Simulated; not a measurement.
Records of electronic-structure calculations.

```
! title: I(V) of Os(0001) + 4 layers Tc(0001) / 4.0 Å vacuum / Os(0001)
! method: plane-wave DFT, PBE, PAW files; density and current solved under bias between two reservoirs (Landauer), atoms on ideal sites; PAW set dft+soft_1 (and 1 further level or step)
! program: unnamed code
! settings of one run: cutoff 500 eV, 8×8×1 k-mesh, Fermi-Dirac occupations, smearing width 0.1 eV, lead face Os(0001), overlayer Tc(0001), overlayer layers 4, gap 4 A, plane to plane, PAW set dft+soft 1
! cost: 2 runs, 33 min in all on 4 threads of Intel Xeon Platinum 8488C (Sapphire Rapids), shared host (the runs of this entry)
! notes: The program’s warnings: xc potential rough in thin density. Spin-orbit coupling is left out, which matters for Os.
! conductance at 0 V: 2.7e14 S/m²
! current density at -1 V: -2.35e14 A/m²
! current density at -0.5 V: -1.17e14 A/m²
! current density at 0.5 V: 1.05e14 A/m²
! current density at 1 V: 1.87e14 A/m²
! voltage drop at 1 V: 0.894 V
CELL_PARAMETERS angstrom
2.73410 0.00000 0.00000
-1.36705 2.36780 0.00000
0.00000 0.00000 74.32638
ATOMIC_POSITIONS crystal
Os 0.33333 0.66667 0.09418
Os 0.66667 0.33333 0.12324
Os 0.33333 0.66667 0.15230
Os 0.66667 0.33333 0.18136
Os 0.33333 0.66667 0.21042
Os 0.66667 0.33333 0.23947
Os 0.33333 0.66667 0.26853
Os 0.66667 0.33333 0.29759
Os 0.33333 0.66667 0.32665
Os 0.66667 0.33333 0.35571
Os 0.33333 0.66667 0.38477
Os 0.66667 0.33333 0.41383
Tc 0.33333 0.66667 0.44321
Tc 0.66667 0.33333 0.47293
Tc 0.33333 0.66667 0.50264
Tc 0.66667 0.33333 0.53236
Os 0.66667 0.33333 0.58617
Os 0.33333 0.66667 0.61523
Os 0.66667 0.33333 0.64429
Os 0.33333 0.66667 0.67335
Os 0.66667 0.33333 0.70241
Os 0.33333 0.66667 0.73147
Os 0.66667 0.33333 0.76053
Os 0.33333 0.66667 0.78958
Os 0.66667 0.33333 0.81864
Os 0.33333 0.66667 0.84770
Os 0.66667 0.33333 0.87676
Os 0.33333 0.66667 0.90582
```

[Logs are printed without paths, hosts, clocks, repeated set-up lines and the standing remarks that a program may print on its own settings, such as how far it seeks lower states.]

[Hosts, paths, dates, database ids (printed as entryN), source tags and the programs' standing remarks are cut or masked in the printed files.]
